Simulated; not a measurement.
# One crystal, many levels of theory: BiB4As3 (ordered alloy, started on the zincblende lattice) (P-43m)

Which level of theory is worth its cost for the gap of BiB4As3 (ordered alloy, started on the zincblende lattice) (P-43m)?

Main program and level: unnamed code; density functionals, hybrids and G0W0, plane waves, PAW.

## (1) Starting point

The structure is cubic, space group P-43m (No. 215). The conventional cell has a = 4.985 Å, b = 4.985 Å, c = 4.985 Å, α = 90.00°, β = 90.00°, γ = 90.00°. Nearest to As lie 4 B at 2.12 Å. Nearest to B lie 3 As at 2.12 Å and 1 Bi at 2.28 Å. Nearest to Bi lie 4 B at 2.28 Å. It derives from As3B4Bi1. Farther neighbours are not listed.

The structure was relaxed with PBE. The runs that relaxed it are not among those shown. Spin-orbit coupling is left out unless a step names it. The default PAW set here is soft_2. Its files were made with PBE.

## (2) PBE on the 6×6×6 mesh

Levels along a band path, at the cheap level, show where the edges lie and whether the meshes to come will hold them.

This step: DFT, PBE, plane waves, PAW.

Input file input.yaml:

```yaml
crystal:
  lattice:
    - [4.9845882649, 0.0, 0.0]
    - [0.0, 4.9845882649, 0.0]
    - [0.0, 0.0, 4.9845882649]
  atoms:
    - { symbol: As, position: [0.5, 0.0, 0.0] }
    - { symbol: B, position: [0.235800132, 0.764199868, 0.764199868] }
    - { symbol: As, position: [0.0, 0.5, 0.0] }
    - { symbol: B, position: [0.764199868, 0.235800132, 0.764199868] }
    - { symbol: As, position: [0.0, 0.0, 0.5] }
    - { symbol: B, position: [0.764199868, 0.764199868, 0.235800132] }
    - { symbol: Bi, position: [0.5, 0.5, 0.5] }
    - { symbol: B, position: [0.235800132, 0.235800132, 0.235800132] }
kpoints:
  mp_grid: { grid: [6, 6, 6] }
  band_path:
    path:
      - [[0.0, 0.0, 0.0], [0.0, 0.5, 0.0], [0.5, 0.5, 0.0], [0.0, 0.0, 0.0], [0.5, 0.5, 0.5], [0.0, 0.5, 0.0]]
      - [[0.5, 0.5, 0.5], [0.5, 0.5, 0.0]]
    npoints: 10
hamiltonian:
  xc: pbe
scf:
  occupations: { method: fermi_dirac, width: 0.02 }
  n_extra_bands: 6
output:
  eigenvalues: true
  forces: true
  stress: true
  write_density: true
  write_potential: true
  elf: true
  volumetric_format: npy
```

Run with:

```sh
$ dft run input.yaml --threads 4 --pin off --max-ram 17510MiB --backend cpu --events-out ev --progress --plain --runs-dir out
```

Numbers of over 12 decimals in the logs are rounded to 6 here.

What it wrote:

```text
scf.n_extra_bands = 6 over 36 filled bands (N_el = 72.0): the run solves 42 bands
Engine: dft, aarch64-unknown-linux-gnu
Pseudopotentials: kind: paw
Pseudopotential: As, paw, valence charge 15, recommended cutoff 420 eV (normal), As.paw
Pseudopotential: B, paw, valence charge 3, recommended cutoff 420 eV (normal), B.paw
Pseudopotential: Bi, paw, valence charge 15, recommended cutoff 420 eV (normal), Bi.paw
Functional definition: PBE
  parameter kappa = 0.804
  parameter beta = 0.066725
  exchange = pbe_x(kappa = kappa, mu = beta*pi^2/3)
  correlation = pbe_c(beta = beta)
Crystal: 8 atoms, lattice volume = 123.848 Å³
Basis set: ecut = 420 eV, 2469 PW (Γ), exchange–correlation on 72×72×72 points (8 copies of the dense FFT grid, shifted against one another)
Bands: 42, of which v1, the nominal top of the filled ones, is band 36 counted from 1 (35 counted from 0)
Symmetry: 24 space group operations
Space group: P-43m (ITA 215), of the structure as read, at distance tolerance 5.0e-5 Å
k-points: 20 of 216 (time reversal used)
Non-local potential: As, projectors of the file, l = 0: 2, l = 1: 2, l = 2: 3, l = 3: 1
Non-local potential: B, projectors of the file, l = 0: 2, l = 1: 2, l = 2: 1
Non-local potential: Bi, projectors of the file, l = 0: 2, l = 1: 2, l = 2: 2, l = 3: 2
PAW form: soft (Blöchl's): semilocal exchange-correlation on the pseudo side does not see the compensation charge
PAW one-centre angular grid: As, 590 points (default); XC on 64 Gauss nodes
PAW one-centre angular grid: B, 110 points (default); XC on 64 Gauss nodes
PAW one-centre angular grid: Bi, 590 points (default); XC on 64 Gauss nodes
Initial density: superposition of atomic densities (neutral atoms: chi_scale 0, normalization atom), corrected by the library's trained network
Initial wavefunctions: pseudopotential atomic-orbital guess
Functional: x = pbe(κ = 0.804, μ = 0.219515), c = pbe(β = 0.066725)
SCF iter   1: F=—  HF=-27586.434778 eV  |F-HF|=—  |Δ(HF+E_count)|=         —  Δρ=1.29e-3  dr2=1.30e-3  ethr=1.77e-3  ⟨swp⟩=7.0  Hψ=3425  notcnv=0
preconditioner: auto → Resta (q_TF=auto, 2.492 Å⁻¹)  ε∞=5.0  [insulator: Δε(μ)=0.561 eV  Ē_g=9.433 eV  σ=0.020 eV  W_gap=1.00  n_scr=26 (ndim 8)  ℏωp=18.9 eV  f_vac=0.002  D(μ)=0.00/eV (n_scr^D=0)  ε∞_Penn≈5.0]
SCF iter   2: F=—  HF=-27586.433760 eV  |F-HF|=—  |Δ(HF+E_count)|=   1.02e-3  Δρ=6.35e-4  dr2=3.39e-4  ethr=1.81e-6  ⟨swp⟩=2.6  Hψ=1691  notcnv=0  defer=16
SCF iter   3: F=—  HF=-27586.433997 eV  |F-HF|=—  |Δ(HF+E_count)|=   2.36e-4  Δρ=2.13e-4  dr2=5.28e-5  ethr=4.71e-7  ⟨swp⟩=2.0  Hψ=1526  notcnv=0  defer=16
SCF iter   4: F=—  HF=-27586.434012 eV  |F-HF|=—  |Δ(HF+E_count)|=   1.56e-5  Δρ=6.66e-5  dr2=6.36e-6  ethr=7.34e-8  ⟨swp⟩=2.0  Hψ=1526  notcnv=0  defer=16
SCF iter   5: F=—  HF=-27586.434012 eV  |F-HF|=—  |Δ(HF+E_count)|=   2.53e-7  Δρ=2.76e-5  dr2=9.98e-7  ethr=8.84e-9  ⟨swp⟩=2.0  Hψ=1174  notcnv=0  defer=16
SCF iter   6: F=-27586.434013 eV  HF=-27586.434013 eV  |F-HF|=7.04e-9  |Δ(HF+E_count)|=   6.79e-7  Δρ=6.89e-6  dr2=6.51e-8  ethr=1.39e-10  ⟨swp⟩=11.2  Hψ=6311  notcnv=0
SCF 1 converged in 6 iterations: F = -27586.434013 eV  dr2 = 6.51e-8
[...]
NSCF: frozen V_eff on 62 k-points
SCF converged after 6 iterations
Free energy (F): -27586.434013 eV
Harris-Foulkes:  -27586.434013 eV  (|F-HF|=7.04e-9)
Internal energy: -27586.434013 eV  (E = F + TS)
E sigma→0 (E₀):  -27586.434013 eV
Fermi energy:    11.222367 eV
--- Per-component energies (eV) ---
  E_band       = -731.832147
  E_kinetic    = 800.948619
  E_local      = -6749.855869  (includes V_loc(G=0)·N_el)
  E_nonlocal   = -1401.673030
  E_hartree    = 3379.749229
  E_xc         = -513.364017
  E_vxc        = -530.145034  (∫ρ·V_xc dr)
  E_paw        = -16489.894171  (= ΣΔE_a)
  E_vpaw       = 389.382775  (= ΣTr[D̂ρ^β])
  E_aug_tail   = -0.000401  (compensation charges beyond the density's cutoff)
  E_ewald      = -6612.344373
  E_smearing   = -0.000000  (= −TS)
  E_closure    = -0.000000  (closes the sum)
  Σ components = -27586.434013   (vs F -27586.434013, Δ=0.00e0)
--- Forces (eV/Å), atoms counted from 1 ---
  atom   1  As     0.00000000    -0.00000000     0.00000000
  atom   2  B     -0.00426008     0.00426008     0.00426008
  atom   3  As     0.00000000    -0.00000000     0.00000000
  atom   4  B      0.00426008    -0.00426008     0.00426008
  atom   5  As     0.00000000    -0.00000000    -0.00000000
  atom   6  B      0.00426008     0.00426008    -0.00426008
  atom   7  Bi     0.00000000     0.00000000    -0.00000000
  atom   8  B     -0.00426008    -0.00426008    -0.00426008
  max |Σ_I F_I| component: 6.43e-16 eV/Å
--- Stress (GPa, compression-positive) ---
        0.047932      -0.000000      -0.000000
       -0.000000       0.047932      -0.000000
        0.000000      -0.000000       0.047932
  P = ⅓ Tr σ = 0.0479 GPa (0.479 kbar)
--- Band table (eV; the first three rows and the last of 20) ---
  k-point 0: bands = [... 32 lower, 7.1351, 10.9325, 10.9325, 10.9325, 11.4903, 12.0697, 12.0697, 12.0697, ... 2 higher]
  k-point 1: bands = [... 32 lower, 7.1371, 10.1052, 10.3924, 10.3924, 11.8058, 12.1890, 12.6628, 12.6628, ... 2 higher]
  k-point 2: bands = [... 32 lower, 7.4894, 8.5220, 9.4189, 9.4189, 11.9084, 12.6768, 13.5871, 14.1408, ... 2 higher]
  k-point 19: bands = [... 32 lower, 8.7164, 9.9178, 9.9178, 9.9178, 12.5450, 12.5450, 12.5450, 12.9854, ... 2 higher]
```

It took 8.1 s on 4 threads of Arm Neoverse V1, shared host; peak memory 0.55 GiB; 31 s of CPU time.

Reading the cycles: dr2 is the Hartree energy of the density residual (eV), the measure of convergence; HF is the Harris–Foulkes estimate of the energy, which meets the free energy F at convergence.

Numbers from this step:

```
pressure             : 0.04793 GPa
filled bands         : 36
gap                  : 0.5578 eV
valence top at       : Γ
conduction bottom at : Γ
least direct gap     : 0.5578 eV
```

The gap is direct, at Γ.

## (3) PBE+SOC on the 6×6×6 mesh

Spin-orbit coupling can split or shift the edges; a non-collinear run measures by how much.

This step: DFT, PBE with spin-orbit coupling, plane waves, PAW.

input.yaml, the sections that differ from step 2:

```yaml
kpoints:
  mp_grid: { grid: [6, 6, 6] }
  band_path:
    path: [[0.0, 0.0, 0.0], [0.0, 0.5, 0.0], [0.5, 0.5, 0.0], [0.5, 0.5, 0.5]]
    npoints: 1
scf:
  occupations: { method: fermi_dirac, width: 0.02 }
  n_extra_bands: 12
magnetization:
  noncollinear: true
  spin_orbit: true
output:
  eigenvalues: true
  forces: true
  stress: true
# crystal, hamiltonian: as in step 2
```

What it wrote:

```text
[...]
non-collinear run that drives no moment, with spin-orbit: no starting moment large enough to seed its density (crystal.atoms[].spin), no starting occupations that ask for one, no magnetisation constraint and no magnetic field, so the semilocal B_xc is pinned to zero
Crystal: 8 atoms, lattice volume = 123.848 Å³
Basis set: ecut = 420 eV, 2469 PW (Γ), exchange–correlation on 72×72×72 points (8 copies of the dense FFT grid, shifted against one another)
Bands: 84, of which v1, the nominal top of the filled ones, is band 72 counted from 1 (71 counted from 0)
Symmetry: 24 space group operations + 24 with time reversal
[...]
k-points: 20 of 216 (time reversal used)
Projection manifold: j_resolved (fully-relativistic pseudo-atomic orbitals)
[...]
atom   4  B      0.00341555    -0.00341555     0.00341555
  atom   5  As     0.00000000    -0.00000000    -0.00000000
  atom   6  B      0.00341555     0.00341555    -0.00341555
  atom   7  Bi     0.00000000    -0.00000000     0.00000000
  atom   8  B     -0.00341555    -0.00341555    -0.00341555
  max |Σ_I F_I| component: 5.39e-16 eV/Å
--- Stress (GPa, compression-positive) ---
       -0.106633       0.000000       0.000000
        0.000000      -0.106633      -0.000000
        0.000000      -0.000000      -0.106633
  P = ⅓ Tr σ = -0.1066 GPa (-1.066 kbar)
--- Band table (eV; the first three rows and the last of 20) ---
  k-point 0: bands = [... 68 lower, 11.0994, 11.0994, 11.0994, 11.0994, 11.4844, 11.4844, 12.0641, 12.0641, ... 8 higher]
  k-point 1: bands = [... 68 lower, 10.3881, 10.3881, 10.5781, 10.5781, 11.8047, 11.8047, 12.1774, 12.1774, ... 8 higher]
  k-point 2: bands = [... 68 lower, 9.2382, 9.2382, 9.6344, 9.6344, 11.9043, 11.9043, 12.6598, 12.6598, ... 8 higher]
  k-point 19: bands = [... 68 lower, 10.1728, 10.1728, 10.1728, 10.1728, 12.5250, 12.5250, 12.5250, 12.5250, ... 8 higher]
[key lines of the parts left out:]
SCF converged after 8 iterations
Magnetization: |M| = 0.0000 μB,  M = (+0.0000, +0.0000, +0.0000) μB
Free energy (F): -27628.553257 eV
Fermi energy:    11.298839 eV
```

Wall time 26 s (4 threads); peak memory 1.4 GiB.

Numbers from this step:

* pressure: -0.1066 GPa
* gap: 0.3850 eV
* valence top at: Γ
* conduction bottom at: Γ
* least direct gap: 0.3850 eV

The gap stands −0.17 eV against PBE.

## (4) r2SCAN on the 6×6×6 mesh

The meta-GGA depends on the orbitals through the kinetic-energy density, which usually opens the gap somewhat.

This step: DFT, r2SCAN, plane waves, PAW.

Edit input.yaml of step 3 so:

```diff
@@ -20,9 +20,6 @@
 hamiltonian:
-  xc: pbe
+  xc: r2scan
 scf:
-  occupations: { method: fermi_dirac, width: 0.02 }
-  n_extra_bands: 12
-magnetization:
-  noncollinear: true
-  spin_orbit: true
+  occupations: { method: fixed }
+  n_extra_bands: 6
 output:
@@ -31 +28,5 @@
   stress: true
+  write_density: true
+  write_potential: true
+  elf: true
+  volumetric_format: npy
```

What it wrote:

```text
[...]
Crystal: 8 atoms, lattice volume = 123.848 Å³
Basis set: ecut = 500 eV, 3119 PW (Γ), exchange–correlation on 160×160×160 points (64 copies of the dense FFT grid, shifted against one another)
Bands: 42, of which v1, the nominal top of the filled ones, is band 36 counted from 1 (35 counted from 0)
Symmetry: 24 space group operations
[...]
k-point 0: bands = [... 32 lower, 6.8365, 10.8747, 10.8747, 10.8747, 11.6024, 12.1323, 12.1323, 12.1323, ... 2 higher]
  k-point 1: bands = [... 32 lower, 6.8413, 10.0016, 10.2916, 10.2916, 11.9007, 12.2992, 12.7590, 12.7590, ... 2 higher]
  k-point 2: bands = [... 32 lower, 7.2112, 8.3271, 9.2577, 9.2577, 11.9892, 12.8067, 13.7537, 14.3221, ... 2 higher]
  k-point 19: bands = [... 32 lower, 8.4970, 9.7819, 9.7819, 9.7819, 12.6801, 12.6801, 12.6801, 13.1424, ... 2 higher]
[key lines of the parts left out:]
SCF converged after 7 iterations
Free energy (F): -27629.287260 eV
Fermi energy:    10.874742 eV
P = ⅓ Tr σ = -1.8255 GPa (-18.255 kbar)
```

The job ended after 8.9 s (4 threads; peak memory 0.67 GiB; 34 s of CPU time).

This step gave:

| Quantity | Value |
| --- | --- |
| pressure | -1.825 GPa |
| gap | 0.7277 eV |
| valence top at | Γ |
| conduction bottom at | Γ |
| least direct gap | 0.7277 eV |

The gap stands +0.17 eV against PBE.

## (5) HSE06 on the 4×4×4 mesh

The screened hybrid is the usual rung above semilocal functionals: a quarter of exact exchange, cut off beyond a few ångström.

This step: DFT, HSE06, plane waves, PAW.

Edit input.yaml of step 4 so:

```diff
@@ -15,3 +15,3 @@
 kpoints:
-  mp_grid: { grid: [6, 6, 6] }
+  mp_grid: { grid: [4, 4, 4] }
   band_path:
@@ -20,3 +20,3 @@
 hamiltonian:
-  xc: r2scan
+  xc: hse06
 scf:
@@ -26,7 +26 @@
   eigenvalues: true
-  forces: true
-  stress: true
-  write_density: true
-  write_potential: true
-  elf: true
-  volumetric_format: npy
```

What it wrote:

```text
[...]
davidson cushion auto → on  (no smearing: the cushion is to keep the highest requested band from converging to the state above it; pin scf.eigensolver.cushion to override)
Crystal: 8 atoms, lattice volume = 123.848 Å³
Basis set: ecut = 420 eV, 2469 PW (Γ)
Bands: 42, of which v1, the nominal top of the filled ones, is band 36 counted from 1 (35 counted from 0)
Symmetry: 24 space group operations
[...]
k-points: 10 of 64 (time reversal used)
[...]
Fermi energy:    10.599295 eV
[...]
--- Band table (eV; the first three rows and the last of 10) ---
  k-point 0: bands = [... 32 lower, 6.4203, 10.5993, 10.5993, 10.5993, 11.7550, 12.2948, 12.2948, 12.2948, ... 2 higher]
  k-point 1: bands = [... 32 lower, 6.5769, 8.9124, 9.4920, 9.4920, 12.0829, 12.9156, 13.6596, 13.6645, ... 2 higher]
  k-point 2: bands = [... 32 lower, 7.2347, 7.2347, 8.2832, 8.2832, 12.3640, 12.7115, 15.0583, 15.1766, ... 2 higher]
  k-point 9: bands = [... 32 lower, 8.1541, 9.4787, 9.4787, 9.4787, 12.9530, 12.9530, 12.9530, 13.4089, ... 2 higher]
[key lines of the parts left out:]
Free energy (F): -27594.438881 eV
```

The job ended after 56 s (4 threads; peak memory 2.4 GiB).

Numbers from this step:

| Property | Result |
| --- | --- |
| gap | 1.156 eV |
| valence top at | Γ |
| conduction bottom at | Γ |
| least direct gap | 1.156 eV |

The gap stands +0.60 eV against PBE.

[end of part 1 of 2]

[Paths, hosts, dates, memory and timing lines, banners, echoed tables and standing remarks are left out of the program output.]

[Logs are printed without paths, hosts, clocks, repeated set-up lines and the standing remarks that a program may print on its own settings, such as how far it seeks lower states.]

[Runs of the session that timed out or met a known fault of the program may be left out.]

[Cells called generated may have been cut or substituted from an entry of the Crystallography Open Database or the Materials Project.]

[Hosts, paths, dates, database ids (printed as entryN), source tags and the programs' standing remarks are cut or masked in the printed files.]
